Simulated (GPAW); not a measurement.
Records of electronic-structure calculations.

### OH/Ir(100): simulated STM images

The cell holds 6 atoms: 4 Ir, 1 O and 1 H. Cell: a = 2.715 Å, b = 2.715 Å, c = 24.810 Å, α = 90.0°, β = 90.0°, γ = 90.0°. Vacuum lies along c.

```
method                              : GPAW, PAW setups; slab in vacuum (and 1 further level or step)
program                             : GPAW 26.7.0
settings of one run                 : mode pw, cutoff 500 eV, PBE, k mesh (12, 12), fermi-dirac smearing, smearing width 0.1 eV, nbands 160, dipole on, probe 5.8 Å, height 3.5 Å, STM (-1.5, 2) V
cost                                : 2 runs, 30 min in all on 1 thread of Arm Neoverse V2, shared host (the runs of this entry)
notes                               : This run has no spin polarisation, although Ir can carry a moment. The images are of Tersoff-Hamann type: an s-wave tip, no tip-sample forces, heights closer than in a microscope. A step this large can push the bands of the two faces into overlap; where that closed the gap, the step is pinned by the semilocal gap, which is too small. The in-plane lattice was kept as typed, which isn’t the functional’s own and leaves some strain; spin-orbit coupling and temperature are left out.
work function, upper and lower face : 2.297 and 5.574 eV
dipole along the normal             : 0.133 e Å
corrugation at -1.5 V               : 0.0808 Å as printed, 0.0091 Å or less without short-wave noise
corrugation at 2 V                  : 0.0332 Å
```

At -1.5 V GPAW's map carries short-wave noise, which can't be real at this height: without waves under 1.5 Å it spans 0.0091 Å against 0.081 Å printed. The reading below uses the filtered value, which may still be too high. In GPAW's constant-current maps the tip height varies by under 0.05 Å at every bias shown (0.033 Å at most), which is near the numerical ripple of the maps: an s-wave tip would see an almost flat surface. Negative sample bias images filled states, positive bias empty ones.

[Logs are printed without paths, hosts, clocks, repeated set-up lines and the standing remarks that a program may print on its own settings, such as how far it seeks lower states.]

[Hosts, paths, dates, database ids (printed as entryN), source tags and the programs' standing remarks are cut or masked in the printed files.]
